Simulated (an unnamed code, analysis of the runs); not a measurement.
# Scatterers in a linear C chain, part 2 of 3

Which defect blocks the current most, and in which spin?

unnamed code; DFT PBE, plane waves, PAW; relaxation of a chain's period (the session's first sound run).

So far, transmission at the energy nearest the Fermi level, one spin: step 4 (transmission between the leads, 16 atoms, defect one atom …) 1.65.

**6. Relaxing the junction, 18 atoms, defect HH set into the chain**

This step: DFT PBE, plane waves, PAW; relaxation of a junction in a chain, ends held (unnamed code).

System of this step: linear C chain, HH set into the chain. The cell holds 18 atoms: 16 C and 2 H. Cell: a = 7.500 Å, b = 7.500 Å, c = 21.990 Å, α = 90.0°, β = 90.0°, γ = 90.0°. Regions: held atoms, 7 atoms (7 C); free atoms, 11 atoms (9 C and 2 H). Vacuum lies along a and b. The structure's axis is c.

11 atoms at the defect are free to relax, while 7 stay where the perfect chain has them, so that the ends still repeat as a lead.

The input, input.yaml:

```yaml
crystal:
  lattice:
    - [7.5, 0.0, 0.0]
    - [0.0, 7.5, 0.0]
    - [0.0, 0.0, 21.9896488107]
  atoms:
    - { symbol: C, position: [0.5, 0.5, 0.0] }
    - { symbol: C, position: [0.5, 0.5, 0.058323603] }
    - { symbol: C, position: [0.5, 0.5, 0.116647206] }
    - { symbol: C, position: [0.5, 0.5, 0.174970809] }
    - { symbol: C, position: [0.5, 0.5, 0.233294413] }
    - { symbol: C, position: [0.5, 0.5, 0.291618016] }
    - { symbol: C, position: [0.5, 0.5, 0.349941619] }
    - { symbol: C, position: [0.5, 0.5, 0.408265222] }
    - { symbol: C, position: [0.5, 0.5, 0.466588825] }
    - { symbol: C, position: [0.5, 0.5, 0.591734778] }
    - { symbol: C, position: [0.5, 0.5, 0.650058381] }
    - { symbol: C, position: [0.5, 0.5, 0.708381984] }
    - { symbol: C, position: [0.5, 0.5, 0.766705587] }
    - { symbol: C, position: [0.5, 0.5, 0.825029191] }
    - { symbol: C, position: [0.5, 0.5, 0.883352794] }
    - { symbol: C, position: [0.5, 0.5, 0.941676397] }
    - { symbol: H, position: [0.5, 0.5, 0.512815121] }
    - { symbol: H, position: [0.5, 0.5, 0.551469671] }
kpoints:
  mp_grid: { grid: [1, 1, 3] }
scf:
  occupations: { method: fermi_dirac, width: 0.05 }
hamiltonian:
  xc: pbe
relax:
  constraints: [{ sites: [0, 1, 2, 3, 13, 14, 15] }]
  f_tol: 0.03
  max_steps: 40
```

The run is started by

```bash
$ dft run input.yaml --threads 4 --pin off --max-ram 8192MiB --backend cpu --events-out ev --progress --plain --runs-dir out
```

Elapsed: 14 s, on 4 threads of Arm Neoverse V2, shared host; peak memory 1 GiB; 51 s of CPU time.

Relaxation path:

```
step  energy less that of the first step (eV)  largest force component (eV/Å)
   1                                   0.0000                         17.2801
   2                                  -2.0179                          1.8309
   3                                  -2.0523                          1.8544
   4                                  -2.0956                          0.3509
   5                                  -2.0963                          0.0397
   6                                  -2.0963                          0.0061
```

The run keeps the 8 symmetry operations that it works with, so distortions that break them were not tested.

The atoms that moved most (Å):

```
atom     dx     dy      dz  length
  C9  0.000  0.000  -0.203   0.203
 H17  0.000  0.000  -0.203   0.203
 C10  0.000  0.000   0.148   0.148
  C7  0.000  0.000  -0.131   0.131
  C8  0.000  0.000  -0.119   0.119
 C12  0.000  0.000   0.074   0.074
 C11  0.000  0.000   0.064   0.064
  C6  0.000  0.000  -0.063   0.063
```

The largest force component on a free atom ends at 0.006 eV/Å, under the limit of 0.03. The first H ends nearest to C at 1.02 Å.

**7. Transmission between the leads, 18 atoms, defect HH set into the chain**

This step: DFT PBE, plane waves, PAW; transmission of a junction in a chain (unnamed code).

The transmission is computed for this geometry in the same way.

The input, input.yaml:

```yaml
crystal:
  lattice:
    - [7.5, 0.0, 0.0]
    - [0.0, 7.5, 0.0]
    - [0.0, 0.0, 21.9896488107]
  atoms:
    - { symbol: C, position: [0.5, 0.5, 0.0] }
    - { symbol: C, position: [0.5, 0.5, 0.058323603] }
    - { symbol: C, position: [0.5, 0.5, 0.116647206] }
    - { symbol: C, position: [0.5, 0.5, 0.174970809] }
    - { symbol: C, position: [0.5, 0.5, 0.2305874867] }
    - { symbol: C, position: [0.5, 0.5, 0.2887508786] }
    - { symbol: C, position: [0.5, 0.5, 0.3440019934] }
    - { symbol: C, position: [0.5, 0.5, 0.4028567303] }
    - { symbol: C, position: [0.5, 0.5, 0.4573431233] }
    - { symbol: C, position: [0.5, 0.5, 0.5984477871] }
    - { symbol: C, position: [0.5, 0.5, 0.6529730365] }
    - { symbol: C, position: [0.5, 0.5, 0.7117467969] }
    - { symbol: C, position: [0.5, 0.5, 0.7671267381] }
    - { symbol: C, position: [0.5, 0.5, 0.825029191] }
    - { symbol: C, position: [0.5, 0.5, 0.883352794] }
    - { symbol: C, position: [0.5, 0.5, 0.941676397] }
    - { symbol: H, position: [0.5, 0.5, 0.5035733189] }
    - { symbol: H, position: [0.5, 0.5, 0.5522204041] }
kpoints:
  mp_grid: { grid: [1, 1, 6] }
scf:
  occupations: { method: fermi_dirac, width: 0.05 }
hamiltonian:
  xc: pbe
output:
  transmission:
    e_range: [-2, 2]
    de: 0.035
    kmesh: [1, 1]
    reduced_basis: true
    leads: [[15, 0]]
  dos: { projected: true, e_range: [-4, 3] }
  write_potential: true
  write_density: true
  volumetric_format: npy
```

Elapsed: 20 s, on 4 threads; peak memory 1.3 GiB.

This step gave:

```yaml
transmission_at_the_energy_nearest_the_fermi_level_one_spin: 0.02823
step_of_the_lead_s_hamiltonian: 5.7 meV
conductance_of_the_junction: 0.02829 G₀
```

Transmission, one spin against energy, zero at the Fermi level:

```
energy (eV)  transmission, one spin
     -2.000                  0.0271
     -1.790                  0.0254
     -1.615                  0.0242
     -1.405                  0.0232
     -1.195                  0.0228
     -0.985                  0.0229
     -0.810                  0.0233
     -0.600                  0.0241
     -0.390                  0.0252
     -0.215                  0.0264
     -0.005                  0.0282
      0.205                  0.0305
      0.415                  0.0333
      0.590                  0.0363
      0.800                  0.0409
      1.010                  0.0468
      1.185                  0.0532
      1.395                  0.0630
      1.605                  0.0757
      1.815                  0.0918
```

The open channels of the lead, one spin stays at 2 for energy from -2 to 1.99 eV.

Projected DOS an atom over height of the atomic layer and energy from the Fermi level.  broadened by a Gaussian of 0.15 eV, since few k-points sample the long cell.

Values in states/eV, 12 rows by 16 columns, each cell a mean:
```
0.01 0.01 0.01 0.01 0.01 0.01 0.00 0.01 0.00 0.00 0.01 0.01 0.01 0.01 0.01 0.01
0.43 0.41 0.48 0.39 0.34 0.45 0.16 0.52 0.00 0.15 0.46 0.34 0.38 0.52 0.35 0.51
0.12 0.12 0.14 0.11 0.10 0.13 0.05 0.15 0.00 0.04 0.13 0.10 0.11 0.15 0.10 0.15
0.01 0.01 0.01 0.01 0.00 0.01 0.00 0.01 0.00 0.00 0.01 0.00 0.01 0.01 0.01 0.01
0.41 0.40 0.46 0.38 0.33 0.44 0.16 0.50 0.00 0.14 0.44 0.33 0.36 0.50 0.35 0.50
0.14 0.14 0.16 0.13 0.11 0.15 0.05 0.17 0.00 0.05 0.15 0.11 0.12 0.17 0.12 0.17
0.10 0.09 0.06 0.09 0.08 0.10 0.06 0.15 0.00 0.03 0.10 0.06 0.09 0.04 0.13 0.04
0.53 0.47 0.32 0.48 0.41 0.54 0.31 0.76 0.00 0.15 0.52 0.28 0.48 0.22 0.66 0.19
0.06 0.09 0.13 0.05 0.12 0.07 0.10 0.16 0.00 0.04 0.15 0.08 0.10 0.10 0.06 0.16
0.20 0.36 0.58 0.19 0.53 0.28 0.43 0.70 0.00 0.16 0.68 0.33 0.45 0.44 0.19 0.74
0.32 0.30 0.08 0.22 0.22 0.06 0.27 0.27 0.00 0.07 0.36 0.25 0.10 0.33 0.25 0.05
0.52 0.47 0.11 0.35 0.33 0.09 0.42 0.41 0.00 0.11 0.55 0.39 0.14 0.52 0.39 0.05
```
Columns: height of the atomic layer (Å) from 0 to 20.7 (not evenly spaced); rows upwards: energy from the Fermi level (eV) from -3.98 to 1.47.

The conductance is 0.0283 G₀, with 2 channels a spin open in the lead. The lead's Hamiltonian steps by 5.7 meV, which the program lets pass, though it counts in the error estimate.

**8. Conductance and thermopower from T(E), 18 atoms**

This step: Landauer integrals over the computed T(E), interpolated linearly between its energies (analysis of the runs above).

Numbers from this step:

```
conductance at 300 K, interpolated from T(E) : 0.02829 G₀
thermopower at 300 K                         : -2.474 μV/K
Lorenz number over L0                        : 1.000
```

T(E) held rigid; rough near sharp steps of T(E). Conductance at 300 K against shift of the leads' level:

```
shift of the leads' level (eV)  conductance at 300 K (G₀)
                         -1.65                     0.0244
                         -1.55                     0.0238
                         -1.40                     0.0232
                         -1.30                     0.0229
                         -1.20                     0.0228
                         -1.10                     0.0228
                         -0.95                     0.0229
                         -0.85                     0.0232
                         -0.75                     0.0235
                         -0.65                     0.0239
                         -0.50                     0.0246
                         -0.40                     0.0252
                         -0.30                     0.0258
                         -0.15                     0.0270
                         -0.05                     0.0278
                          0.05                     0.0288
                          0.15                     0.0298
                          0.30                     0.0317
                          0.40                     0.0331
                          0.50                     0.0347
                          0.65                     0.0375
                          0.75                     0.0397
                          0.85                     0.0422
                          0.95                     0.0450
                          1.10                     0.0500
                          1.20                     0.0539
                          1.30                     0.0583
                          1.40                     0.0634
                          1.55                     0.0722
                          1.65                     0.0789
```

T(E) held rigid; rough near sharp steps of T(E). Thermopower at 300 K against shift of the leads' level:

```
shift of the leads' level (eV)  thermopower at 300 K (μV/K)
                         -1.65                         1.94
                         -1.55                         1.62
                         -1.40                         1.05
                         -1.30                        0.652
                         -1.20                        0.267
                         -1.10                      -0.0945
                         -0.95                       -0.580
                         -0.85                       -0.862
                         -0.75                        -1.11
                         -0.65                        -1.33
                         -0.50                        -1.62
                         -0.40                        -1.80
                         -0.30                        -1.96
                         -0.15                        -2.21
                         -0.05                        -2.38
                          0.05                        -2.57
                          0.15                        -2.77
                          0.30                        -3.09
                          0.40                        -3.33
                          0.50                        -3.59
                          0.65                        -4.01
                          0.75                        -4.30
                          0.85                        -4.60
                          0.95                        -4.91
                          1.10                        -5.36
                          1.20                        -5.65
                          1.30                        -5.93
                          1.40                        -6.18
                          1.55                        -6.50
                          1.65                        -6.67
```

The two levels move by half the bias each and T(E) is held rigid. The current from the zero-bias T(E) by bias:

```
bias (V)  current from the zero-bias T(E) (μA)
   0.000                                     0
   0.100                                 0.219
   0.200                                 0.439
   0.300                                 0.658
   0.400                                 0.879
   0.500                                  1.10
   0.600                                  1.32
   0.700                                  1.55
   0.800                                  1.77
   0.900                                  2.00
   1.000                                  2.23
   1.100                                  2.46
   1.200                                  2.69
   1.300                                  2.93
   1.400                                  3.17
   1.500                                  3.41
   1.600                                  3.66
   1.700                                  3.91
   1.800                                  4.16
   1.900                                  4.42
   2.000                                  4.69
```

The thermopower is -2.47 μV/K. The Lorenz ratio is 1.00, where the Wiedemann-Franz law gives 1. Moving the level by up to 0.1 eV either way gives -2.7 to -2.3 μV/K.

**9. Relaxing the junction, 17 atoms, defect Cl placed at the side, top site**

This step: DFT PBE, plane waves, PAW; relaxation of a junction in a chain, ends held (unnamed code).

System of this step: linear C chain, Cl placed at the side, top site. The cell holds 17 atoms: 16 C and 1 Cl. Its edges and angles: a = 7.500 Å, b = 7.500 Å, c = 20.520 Å, α = 90.0°, β = 90.0°, γ = 90.0°. Regions: held atoms, 7 atoms (7 C); free atoms, 10 atoms (9 C and 1 Cl). Vacuum lies along a and b. The structure's axis is c.

10 atoms at the defect are free to relax, while 7 stay where the perfect chain has them, so that the ends still repeat as a lead.

The input, input.yaml:

```yaml
crystal:
  lattice:
    - [7.5, 0.0, 0.0]
    - [0.0, 7.5, 0.0]
    - [0.0, 0.0, 20.5202488107]
  atoms:
    - { symbol: C, position: [0.5, 0.5, 0.0] }
    - { symbol: C, position: [0.5, 0.5, 0.0625] }
    - { symbol: C, position: [0.5, 0.5, 0.125] }
    - { symbol: C, position: [0.5, 0.5, 0.1875] }
    - { symbol: C, position: [0.5, 0.5, 0.25] }
    - { symbol: C, position: [0.5, 0.5, 0.3125] }
    - { symbol: C, position: [0.5, 0.5, 0.375] }
    - { symbol: C, position: [0.5, 0.5, 0.4375] }
    - { symbol: C, position: [0.5, 0.5, 0.5] }
    - { symbol: C, position: [0.5, 0.5, 0.5625] }
    - { symbol: C, position: [0.5, 0.5, 0.625] }
    - { symbol: C, position: [0.5, 0.5, 0.6875] }
    - { symbol: C, position: [0.5, 0.5, 0.75] }
    - { symbol: C, position: [0.5, 0.5, 0.8125] }
    - { symbol: C, position: [0.5, 0.5, 0.875] }
    - { symbol: C, position: [0.5, 0.5, 0.9375] }
    - { symbol: Cl, position: [0.5, 0.730213333, 0.5] }
kpoints:
  mp_grid: { grid: [1, 1, 3] }
scf:
  occupations: { method: fermi_dirac, width: 0.05 }
hamiltonian:
  xc: pbe
relax:
  constraints: [{ sites: [0, 1, 2, 3, 13, 14, 15] }]
  f_tol: 0.03
  max_steps: 40
```

Elapsed: 22 s, on 4 threads; peak memory 1 GiB.

This run has no spin polarisation although its electron count is odd.

Relaxation path:

```
step  energy less that of the first step (eV)  largest force component (eV/Å)
   1                                   0.0000                          6.3853
   2                                  -0.9956                          3.7974
   3                                  -1.8022                          2.1289
   4                                  -2.2306                          1.7698
   5                                  -2.3883                          1.0036
   6                                  -2.4724                          0.5224
   7                                  -2.4904                          0.2010
   8                                  -2.4937                          0.0600
   9                                  -2.4940                          0.0144
```

Forces are held to the 4 operations that the run works with; a distortion that breaks them can't arise in this run.

The atoms that moved most (Å):

```
atom     dx     dy      dz  length
Cl17  0.000  0.981   0.000   0.981
  C9  0.000  0.904   0.000   0.904
 C10  0.000  0.368  -0.020   0.368
  C8  0.000  0.368   0.020   0.368
  C7  0.000  0.202   0.046   0.207
 C11  0.000  0.202  -0.046   0.207
 C12  0.000  0.071  -0.019   0.073
  C6  0.000  0.071   0.019   0.073
```

This step gave:

| Quantity | Value |
| --- | --- |
| energy at zero smearing | -5078.5686 eV |

The largest force component on a free atom ends at 0.014 eV/Å, under the limit of 0.03. Cl ends nearest to C at 1.80 Å. 1 atom of the wire itself, hydrogen apart, moved by over 0.45 Å, up to 0.90 Å.

(Part 2 of 3 ends here.)

[Logs are printed without paths, hosts, clocks, repeated set-up lines and the standing remarks that a program may print on its own settings, such as how far it seeks lower states.]

[Hosts, paths, dates, database ids (printed as entryN), source tags and the programs' standing remarks are cut or masked in the printed files.]
